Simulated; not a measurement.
## CdFe2Bi2: relaxing a made-up structure

The structure is tetragonal, space group I4/mmm (No. 139). The conventional cell has a = 3.472 Å, b = 3.472 Å, c = 19.335 Å, α = 90.00°, β = 90.00°, γ = 90.00°. Nearest to Bi lie 4 Fe at 2.79 Å and 4 Bi at 3.47 Å and 4 Cd at 3.61 Å. Nearest to Cd lie 4 Cd at 3.47 Å and 8 Bi at 3.61 Å. Nearest to Fe lie 4 Fe at 2.46 Å and 4 Bi at 2.79 Å. Farther neighbours are not listed.

```yaml
method: DFT, PBE, plane-wave PAW, files of the set soft_1, scalar-relativistic, ferromagnetic start, cell and ions relaxed at zero pressure; PAW set soft_1 (and 1 further level or step)
program: unnamed code
settings_of_one_run: cutoff 420 eV, 9×9×9 k-mesh, Fermi-Dirac occupations, smearing width 0.05 eV, collinear spin, PAW set soft 1, starting moments 0 0 0 3 3 μB
cost: 2 runs, 6.4 min in all on 4 threads of Arm Neoverse V2, shared host (the runs of this entry)
notes: The run is spin-polarised, with a total moment of 4.19 μB a cell (absolute 4.95). Bands cross the Fermi level, so it is a metal or semimetal at this level. Spin-orbit coupling is left out, which can matter for elements this heavy.
space_group_relaxed: I4/mmm
conventional_cell: a = 3.472, b = 3.472, c = 19.335 Å; α = 90.0°, β = 90.0°, γ = 90.0°
volume_per_atom: 23.31 Å³ (guess 19.88)
total_moment: 4.19 μB in the cell of 5 atoms
```

CdFe2Bi2 relaxes to I4/mmm with a = 3.472, b = 3.472 and c = 19.335 Å. The guessed volume was 15 % too small.

[Logs are printed without paths, hosts, clocks, repeated set-up lines and the standing remarks that a program may print on its own settings, such as how far it seeks lower states.]

[Hosts, paths, dates, database ids (printed as entryN), source tags and the programs' standing remarks are cut or masked in the printed files.]
